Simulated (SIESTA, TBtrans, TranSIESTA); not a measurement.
# Transport through N2 in line between two Zr chains (relaxed at zero bias, lead layers held), part 3 of 4

Which level of theory is enough for the transmission of N2 in line between two Zr chains (relaxed at zero bias, lead layers held)? The current runs along the third cell vector; the first and last atoms are layers of the leads.

SIESTA 5.4.2, TranSIESTA 5.4.2 and TBtrans 5.4.2; PBE, numerical atomic orbitals (DZP), PseudoDojo norm-conserving files converted to PSML; other levels are named step by step (the session's first sound run).

So far, transmission at the Fermi level: step 5 (T(E) at 0 V, case PBE, DZP) 2.07. Also open channels of the lead: step 5 5.93.

### Step 6. Self-consistent junction, 0 V, case periodic cell

This step: PBE, numerical atomic orbitals (DZP), PseudoDojo norm-conserving files converted to PSML; periodic run of the junction (SIESTA 5.4.2).

Changed here: periodic cell. A periodic run needs no contour and no self-energies in its cycle; at zero bias it agrees with the open one where the leads screen well.

DEV.fdf

```
SystemLabel DEV
NumberOfAtoms 12
NumberOfSpecies 2
%block ChemicalSpeciesLabel
  1 40 Zr
  2 7 N
%endblock ChemicalSpeciesLabel
LatticeConstant 1.0 Ang
%block LatticeVectors
  9.000000 0.000000 0.000000
  0.000000 9.000000 0.000000
  0.000000 0.000000 28.152200
%endblock LatticeVectors
AtomicCoordinatesFormat Ang
%block AtomicCoordinatesAndAtomicSpecies
  4.500000 4.500000 1.300000 1
  4.500000 4.500000 3.900000 1
  4.500000 4.500000 6.500000 1
  4.500000 4.500000 9.002557 1
  4.500000 4.500000 11.501747 1
  4.500000 4.500000 13.459658 2
  4.500000 4.500000 14.692558 2
  4.500000 4.500000 16.650475 1
  4.500000 4.500000 19.149603 1
  4.500000 4.500000 21.652200 1
  4.500000 4.500000 24.252200 1
  4.500000 4.500000 26.852200 1
%endblock AtomicCoordinatesAndAtomicSpecies
XC.Functional GGA
XC.Authors PBE
PAO.BasisSize DZP
PAO.EnergyShift 0.01 Ry
PAO.SplitNorm 0.15
Mesh.Cutoff 300 Ry
ElectronicTemperature 300 K
Spin non-polarized
MaxSCFIterations 200
SCF.MustConverge true
SCF.DM.Tolerance 0.0001
SCF.H.Tolerance 0.001 eV
SCF.Mixer.Method Pulay
SCF.Mixer.Weight 0.1
SCF.Mixer.History 10
WriteMullikenPop 1
%block kgrid.MonkhorstPack
  1 0 0 0.0
  0 1 0 0.0
  0 0 6 0.0
%endblock kgrid.MonkhorstPack
%block TS.Elecs
  Left
  Right
%endblock TS.Elecs
%block TS.Elec.Left
  HS ELEC.TSHS
  chemical-potential Left
  semi-inf-direction -A3
  electrode-position 1
  bulk true
  Eta 0.0001 eV
  Out-of-core true
  tbt.Out-of-core false
%endblock TS.Elec.Left
%block TS.Elec.Right
  HS ELEC.TSHS
  chemical-potential Right
  semi-inf-direction +A3
  electrode-position end -1
  bulk true
  Eta 0.0001 eV
  Out-of-core true
  tbt.Out-of-core false
%endblock TS.Elec.Right
%block TS.ChemPots
  Left
  Right
%endblock TS.ChemPots
%block TS.ChemPot.Left
  mu V/2
  contour.eq
    begin
      C-Left
      T-Left
    end
%endblock TS.ChemPot.Left
%block TS.Contour.C-Left
  part circle
  from -70.0 eV + V/2 to -10 kT + V/2
  points 40
  method g-legendre
%endblock TS.Contour.C-Left
%block TS.Contour.T-Left
  part tail
  from prev to inf
  points 10
  method g-fermi
%endblock TS.Contour.T-Left
%block TS.ChemPot.Right
  mu -V/2
  contour.eq
    begin
      C-Right
      T-Right
    end
%endblock TS.ChemPot.Right
%block TS.Contour.C-Right
  part circle
  from -70.0 eV - V/2 to -10 kT - V/2
  points 40
  method g-legendre
%endblock TS.Contour.C-Right
%block TS.Contour.T-Right
  part tail
  from prev to inf
  points 10
  method g-fermi
%endblock TS.Contour.T-Right
TS.Elecs.Neglect.Principal true
TS.Contours.Eq.Pole 2.5 eV
%block TS.Contours.nEq
  neq
%endblock TS.Contours.nEq
%block TS.Contour.nEq.neq
  part line
  from -|V|/2 - 5 kT to |V|/2 + 5 kT
  delta 0.02 eV
  method mid-rule
%endblock TS.Contour.nEq.neq
SaveElectrostaticPotential true
DM.UseSaveDM true
SolutionMethod diagon
TS.HS.Save true
```

On the command line:

```console
OMP_NUM_THREADS=1 mpirun -n 2 siesta DEV.fdf > periodic.scf0.out
```

Output:

```text
[...]
initatomlists: Number of atoms, orbitals, and projectors:     12   216   196
siesta: k-grid: Number of k-points = 4
Attempting to read DM from file... Failed...
InitMesh: MESH = 96 x 96 x 300 = 2764800
[...]
iscf     Eharris(eV)        E_KS(eV)     FreeEng(eV)     dDmax    Ef(eV) dHmax(eV)
[...]
scf:   20   -14289.483415   -14289.483430   -14289.596074  0.000223 -2.925447  0.002200
   scf:   21   -14289.483448   -14289.483439   -14289.596075  0.000449 -2.925238  0.000792
   scf:   22   -14289.483461   -14289.483450   -14289.596075  0.000126 -2.925215  0.000466
   scf:   23   -14289.483472   -14289.483461   -14289.596076  0.000091 -2.925217  0.000315
[...]
SCF Convergence by DM+H criterion
max |DM_out - DM_in|         :     0.0000911635
max |H_out - H_in|      (eV) :     0.0003152168
SCF cycle converged after 23 iterations
siesta:         Total =  -14289.483461
siesta:         Fermi =      -2.925217
dhscf: Vacuum level (max, mean) =    0.125105   -0.086310 eV
Job completed
```

Wall time 38 s (2 MPI ranks of Arm Neoverse V2, shared host); peak memory 0.81 GiB.

Counted from each run's Fermi level, the end layer's on-site energies lie 0.027 eV from those of the bulk electrode, a small step on average.

### Step 7. Transmission at zero bias, case periodic cell

This step: PBE, numerical atomic orbitals (DZP), PseudoDojo norm-conserving files converted to PSML; Hamiltonian of the periodic cell between leads' self-energies (TBtrans 5.4.2).

TBT.fdf

```
TS.Voltage 0 eV
TBT.HS DEV.TSHS
%block TBT.k
  1 0 0 0.0
  0 1 0 0.0
  0 0 1 0.0
%endblock TBT.k
%block TBT.Contour.line
  from -2.0125 eV to 2.0125 eV
  delta 0.025 eV
  method mid-rule
%endblock TBT.Contour.line
TBT.T.Bulk true
TBT.DOS.Gf true
TBT.T.Eig 3
TBT.Elecs.Eta 0.0001 eV
TBT.DOS.A true
TBT.Current.Orb true
%include DEV.fdf
```

On the command line:

```console
OMP_NUM_THREADS=1 mpirun -n 2 tbtrans TBT.fdf > periodic.tbt0.out
```

Output:

```text
[set-up: chosen lines alone; mixer, timer, moment and ruler lines and repeats of a warning are left out throughout]
                           *  WELCOME TO TBtrans  *
reinit: Reading from file TBT.fdf
reinit: System Label: DEV
tbt: Number of transport k-points = 1
tbt: Electronic temperature (reference)             =  300.0000 K
tbt: No applied bias
tbt:           >> Electrodes <<
tbt: >> Left
tbt:   Chemical shift                               =    0.000000 eV
tbt:   Electronic temperature                       =  300.000000 K
[...]
tbt:   Chemical shift                               =    0.000000 eV
tbt:   Electronic temperature                       =  300.000000 K
tbt:   Electrode self-energy imaginary Eta          =  0.1000E-03 eV
ts:              >> TBtrans contour <<
 Left principal cell is perfect!
 Right principal cell is perfect!
Region (6): [A]-device
  [ 4 -- 9 ]
  [ 1 -- 3 ]
  [ 4 -- 7 ]
  [ 10 -- 12 ]
  [ 6 -- 9 ]
Region (3): [TRI] device region
tbt: [memory] sum of electrode and sparse: 998.398 kB
tbt: Estimated file size of DEV.TBT.nc: 5.108 MB
[...]
Currents (ensure entire Fermi function window):
Left -> Right, V [V] / I [A]:  0.00000     V /  0.00000     A
Left -> Right, V [V] / P [W]:  0.00000     V /  0.00000     W
```

The job ended after 2.4 s (2 MPI ranks; peak memory 0.19 GiB).

One spin. Transmission against energy, zero at the Fermi level:

energy (eV), transmission and a bar:
```
   -2.000       0.01 
   -1.800       0.01 
   -1.600       0.69 ##########
   -1.550       2.00 #############################
   -1.400       1.82 ###########################
   -1.200       1.76 ##########################
   -1.000       1.89 ############################
   -0.800       1.98 #############################
   -0.600       2.03 ##############################
   -0.400       2.05 ##############################
   -0.325       2.06 ##############################
   -0.200       2.05 ##############################
    0.000       2.05 ##############################
    0.200       2.03 ##############################
    0.400       2.01 #############################
    0.600       1.97 #############################
    0.800       1.88 ###########################
    1.000       1.72 #########################
    1.200       1.89 ############################
    1.225       1.99 #############################
    1.400       0.05 #
    1.600       0.05 #
    1.800       0.05 #
    2.000       0.05 #
```

The conductance is 2.04 G0, 0.95 % under that of the case PBE, DZP.

### Step 8. Self-consistent junction, 0 V, case basis DZ

This step: PBE, numerical atomic orbitals (DZ), PseudoDojo norm-conserving files converted to PSML; open system by non-equilibrium Green functions (TranSIESTA 5.4.2).

Changed here: basis DZ. A smaller basis is cheaper as a rule and a larger one more complete; the conductance shows what that is worth. The electrode was run again at this level first.

Edit DEV.fdf of step 6 so:

```diff
@@ -30,3 +30,3 @@
 XC.Authors PBE
-PAO.BasisSize DZP
+PAO.BasisSize DZ
 PAO.EnergyShift 0.01 Ry
@@ -38,4 +38,6 @@
 SCF.MustConverge true
-SCF.DM.Tolerance 0.0001
-SCF.H.Tolerance 0.001 eV
+SCF.DM.Tolerance 0.002
+SCF.H.Tolerance 0.03 eV
+TS.SCF.DM.Tolerance 0.0001
+TS.SCF.H.Tolerance 2.205e-04 Ry
 SCF.Mixer.Method Pulay
@@ -130,3 +132,5 @@
 DM.UseSaveDM true
-SolutionMethod diagon
-TS.HS.Save true
+SolutionMethod transiesta
+TS.Voltage 0 eV
+TS.SCF.dQ.Converge false
+TS.Contours.nEq.Eta 0.005 eV
```

On the command line:

```console
OMP_NUM_THREADS=1 mpirun -n 2 siesta DEV.fdf > dz.scf0.out
```

Output:

```text
[...]
initatomlists: Number of atoms, orbitals, and projectors:     12   176   196
siesta: k-grid: Number of k-points = 4
ts: Voltage                                         =    0.0000 Volts
Attempting to read DM, EDM from TSDE file... Failed...
Attempting to read DM from file... Failed...
InitMesh: MESH = 96 x 96 x 300 = 2764800
[...]
iscf     Eharris(eV)        E_KS(eV)     FreeEng(eV)     dDmax    Ef(eV) dHmax(eV)
[...]
ts-scf:   13   -17553.393296   -17553.348911   -17553.348911  0.003547 -2.586524  0.021918
[...]
ts-q:    57.233    35.213     0.804    35.213     0.804  0.273E-01
ts-scf:   16   -17553.356637   -17553.356045   -17553.356045  0.000051 -2.586524  0.000248
[...]
SCF Convergence by DM+H criterion
max |DM_out - DM_in|         :     0.0000508408
max |H_out - H_in|      (eV) :     0.0002484295
     Q(TS) - Q(dev)          :     0.0272987466
SCF cycle converged after 16 iterations
Total charge                  [Q]  :    130.02730
Excess charge                [dQ]  :  2.72987E-02
siesta:         Total =  -14284.073505
siesta:         Fermi =      -2.586524
dhscf: Vacuum level (max, mean) =    0.019226   -0.215947 eV
Job completed
```

It took 50 s on 2 MPI ranks; peak memory 0.71 GiB.

The open region is not held to a fixed charge; it ends 0.027 electron over neutrality, which is small.

### Step 9. T(E) at 0 V, case basis DZ

This step: PBE, numerical atomic orbitals (DZ), PseudoDojo norm-conserving files converted to PSML; open system by non-equilibrium Green functions (TBtrans 5.4.2).

Edit TBT.fdf of step 7 so:

```diff
@@ -1,3 +1,2 @@
 TS.Voltage 0 eV
-TBT.HS DEV.TSHS
 %block TBT.k
```

On the command line:

```console
OMP_NUM_THREADS=1 mpirun -n 2 tbtrans TBT.fdf > dz.tbt0.out
```

Output:

```text
[set-up: chosen lines alone; mixer, timer, moment and ruler lines and repeats of a warning are left out throughout]
                           *  WELCOME TO TBtrans  *
reinit: Reading from file TBT.fdf
reinit: System Label: DEV
tbt: Number of transport k-points = 1
tbt: Electronic temperature (reference)             =  300.0000 K
tbt: No applied bias
tbt:           >> Electrodes <<
tbt: >> Left
tbt:   Chemical shift                               =    0.000000 eV
tbt:   Electronic temperature                       =  300.000000 K
[...]
tbt:   Chemical shift                               =    0.000000 eV
tbt:   Electronic temperature                       =  300.000000 K
tbt:   Electrode self-energy imaginary Eta          =  0.1000E-03 eV
ts:              >> TBtrans contour <<
 Left principal cell is perfect!
 Right principal cell is perfect!
Region (6): [A]-device
  [ 4 -- 9 ]
  [ 1 -- 3 ]
  [ 4 -- 7 ]
  [ 10 -- 12 ]
  [ 6 -- 9 ]
Region (3): [TRI] device region
tbt: [memory] sum of electrode and sparse: 622.156 kB
tbt: Estimated file size of DEV.TBT.nc: 2.903 MB
[...]
Currents (ensure entire Fermi function window):
Left -> Right, V [V] / I [A]:  0.00000     V /  0.00000     A
Left -> Right, V [V] / P [W]:  0.00000     V /  0.00000     W
```

Run time: 1.8 s. Hardware: 2 MPI ranks; peak memory 0.19 GiB.

One spin. The transmission by energy, zero at the Fermi level:

energy (eV), transmission and a bar:
```
   -2.000       0.01 
   -1.900       0.01 
   -1.800       0.02 
   -1.700       0.02 
   -1.600       1.84 ##########################
   -1.500       2.00 #############################
   -1.400       1.97 ############################
   -1.300       1.93 ############################
   -1.200       1.92 ############################
   -1.100       1.94 ############################
   -1.000       1.96 ############################
   -0.900       1.98 #############################
   -0.800       2.01 #############################
   -0.700       2.03 #############################
   -0.600       2.05 ##############################
   -0.500       2.07 ##############################
   -0.400       2.08 ##############################
   -0.300       2.08 ##############################
   -0.275       2.08 ##############################
   -0.200       2.08 ##############################
   -0.100       2.07 ##############################
    0.000       2.06 ##############################
    0.100       2.04 #############################
    0.200       2.03 #############################
    0.300       2.01 #############################
    0.400       1.98 #############################
    0.500       1.96 ############################
    0.600       1.94 ############################
    0.700       1.93 ############################
    0.800       1.91 ############################
    0.900       1.90 ###########################
    1.000       1.88 ###########################
    1.100       1.87 ###########################
    1.200       1.86 ###########################
    1.300       1.86 ###########################
    1.400       1.85 ###########################
    1.500       1.85 ###########################
    1.600       1.84 ###########################
    1.700       1.84 ##########################
    1.800       1.83 ##########################
    1.900       1.82 ##########################
    2.000       1.82 ##########################
```

The conductance is 2.06 G0, within 0.5 % of that of the case PBE, DZP.

### Step 10. Self-consistent junction, 0 V, case basis TZP

This step: PBE, numerical atomic orbitals (TZP), PseudoDojo norm-conserving files converted to PSML; open system by non-equilibrium Green functions (TranSIESTA 5.4.2).

Changed here: basis TZP. A smaller basis is cheaper as a rule and a larger one more complete; the conductance shows what that is worth. The electrode was run again at this level first.

Edit DEV.fdf of step 8 so:

```diff
@@ -30,3 +30,3 @@
 XC.Authors PBE
-PAO.BasisSize DZ
+PAO.BasisSize TZP
 PAO.EnergyShift 0.01 Ry
```

On the command line:

```console
OMP_NUM_THREADS=1 mpirun -n 2 siesta DEV.fdf > tzp.scf0.out
```

Output:

```text
[...]
initatomlists: Number of atoms, orbitals, and projectors:     12   284   196
siesta: k-grid: Number of k-points = 4
ts: Voltage                                         =    0.0000 Volts
Attempting to read DM, EDM from TSDE file... Failed...
Attempting to read DM from file... Failed...
InitMesh: MESH = 96 x 96 x 300 = 2764800
[...]
iscf     Eharris(eV)        E_KS(eV)     FreeEng(eV)     dDmax    Ef(eV) dHmax(eV)
[...]
ts-scf:   12   -17519.921305   -17519.930913   -17519.930913  0.001517 -3.070896  0.029731
[...]
ts-q:    57.265    35.067     0.847    35.067     0.847  0.372E-01
ts-scf:   15   -17519.936368   -17519.937875   -17519.937875  0.000029 -3.070896  0.000646
[...]
SCF Convergence by DM+H criterion
max |DM_out - DM_in|         :     0.0000293281
max |H_out - H_in|      (eV) :     0.0006456874
     Q(TS) - Q(dev)          :     0.0371834097
SCF cycle converged after 15 iterations
Total charge                  [Q]  :    130.03718
Excess charge                [dQ]  :  3.71834E-02
siesta:         Total =  -14289.873434
siesta:         Fermi =      -3.070896
dhscf: Vacuum level (max, mean) =   -0.103079   -0.229243 eV
Job completed
```

Wall time 56 s (2 MPI ranks); peak memory 0.83 GiB.

The open region is not held to a fixed charge; it ends 0.037 electron over neutrality, which can shift levels.

### Step 11. Transmission at zero bias, case basis TZP

This step: PBE, numerical atomic orbitals (TZP), PseudoDojo norm-conserving files converted to PSML; open system by non-equilibrium Green functions (TBtrans 5.4.2).

TBT.fdf is that of step 9.

On the command line:

```console
OMP_NUM_THREADS=1 mpirun -n 2 tbtrans TBT.fdf > tzp.tbt0.out
```

Output:

```text
[set-up: chosen lines alone; mixer, timer, moment and ruler lines and repeats of a warning are left out throughout]
                           *  WELCOME TO TBtrans  *
reinit: Reading from file TBT.fdf
reinit: System Label: DEV
tbt: Number of transport k-points = 1
tbt: Electronic temperature (reference)             =  300.0000 K
tbt: No applied bias
tbt:           >> Electrodes <<
tbt: >> Left
tbt:   Chemical shift                               =    0.000000 eV
tbt:   Electronic temperature                       =  300.000000 K
[...]
tbt:   Chemical shift                               =    0.000000 eV
tbt:   Electronic temperature                       =  300.000000 K
tbt:   Electrode self-energy imaginary Eta          =  0.1000E-03 eV
ts:              >> TBtrans contour <<
 Left principal cell is perfect!
 Right principal cell is perfect!
Region (6): [A]-device
  [ 4 -- 9 ]
  [ 1 -- 3 ]
  [ 4 -- 7 ]
  [ 10 -- 12 ]
  [ 6 -- 9 ]
Region (3): [TRI] device region
tbt: [memory] sum of electrode and sparse: 1.652 MB
tbt: Estimated file size of DEV.TBT.nc: 8.636 MB
[...]
Currents (ensure entire Fermi function window):
Left -> Right, V [V] / I [A]:  0.00000     V /  0.00000     A
Left -> Right, V [V] / P [W]:  0.00000     V /  0.00000     W
```

Run time: 4.4 s. Hardware: 2 MPI ranks; peak memory 0.2 GiB.

One spin. Transmission against energy, zero at the Fermi level:

```csv
energy (eV),transmission
-2.000,0.00640
-1.900,0.00786
-1.800,0.00932
-1.700,0.0105
-1.600,0.0110
-1.500,1.99
-1.400,1.97
-1.300,1.91
-1.200,1.87
-1.100,1.87
-1.000,1.92
-0.900,1.94
-0.800,1.97
-0.700,1.99
-0.600,2.01
-0.500,2.03
-0.400,2.05
-0.300,2.06
-0.200,2.06
-0.100,2.07
0.000,2.06
0.100,2.06
0.200,2.04
0.300,2.02
0.400,1.99
0.500,1.94
0.600,1.87
0.700,1.78
0.800,1.67
0.900,1.54
1.000,1.41
1.100,1.32
1.200,1.57
1.225,1.90
1.300,0.0545
1.400,0.0532
1.500,0.0521
1.600,0.0514
1.700,0.0510
1.800,0.0510
1.900,0.0515
2.000,0.0527
```

The conductance is 2.06 G0, within 0.5 % of that of the case PBE, DZP.

### Step 12. Self-consistent junction, 0 V, case energy shift 0.02 Ry

This step: PBE, numerical atomic orbitals (DZP), PseudoDojo norm-conserving files converted to PSML; open system by non-equilibrium Green functions (TranSIESTA 5.4.2).

Changed here: energy shift 0.02 Ry. The energy shift sets how far the orbitals reach: a smaller one gives longer tails, which matter for tunnelling. The electrode was run again at this level first.

Edit DEV.fdf of step 10 so:

```diff
@@ -30,4 +30,4 @@
 XC.Authors PBE
-PAO.BasisSize TZP
-PAO.EnergyShift 0.01 Ry
+PAO.BasisSize DZP
+PAO.EnergyShift 0.02 Ry
 PAO.SplitNorm 0.15
```

On the command line:

```console
OMP_NUM_THREADS=1 mpirun -n 2 siesta DEV.fdf > short.scf0.out
```

Output:

```text
[...]
initatomlists: Number of atoms, orbitals, and projectors:     12   216   196
siesta: k-grid: Number of k-points = 4
ts: Voltage                                         =    0.0000 Volts
Attempting to read DM, EDM from TSDE file... Failed...
Attempting to read DM from file... Failed...
InitMesh: MESH = 96 x 96 x 300 = 2764800
[...]
iscf     Eharris(eV)        E_KS(eV)     FreeEng(eV)     dDmax    Ef(eV) dHmax(eV)
[...]
ts-scf:   12   -17520.829782   -17520.819177   -17520.819177  0.000676 -2.390789  0.062969
[...]
ts-q:    57.215    35.122     0.845    35.122     0.845  0.439E-01
ts-scf:   15   -17520.810963   -17520.810951   -17520.810951  0.000015 -2.390789  0.000484
[...]
SCF Convergence by DM+H criterion
max |DM_out - DM_in|         :     0.0000153174
max |H_out - H_in|      (eV) :     0.0004838815
     Q(TS) - Q(dev)          :     0.0438623680
SCF cycle converged after 15 iterations
Total charge                  [Q]  :    130.04386
Excess charge                [dQ]  :  4.38624E-02
siesta:         Total =  -14279.149992
siesta:         Fermi =      -2.390789
dhscf: Vacuum level (max, mean) =    0.091440   -0.188130 eV
Job completed
```

Wall time 39 s (2 MPI ranks); peak memory 0.78 GiB.

The open region is not held to a fixed charge; it ends 0.044 electron over neutrality, which can shift levels.

[end of part 3 of 4]

[Logs are printed without paths, hosts, clocks, repeated set-up lines and the standing remarks that a program may print on its own settings, such as how far it seeks lower states.]

[Hosts, paths, dates, database ids (printed as entryN), source tags and the programs' standing remarks are cut or masked in the printed files.]

[The hand estimate by Mott's formula is printed only where it lies within 25 % of the full integral.]
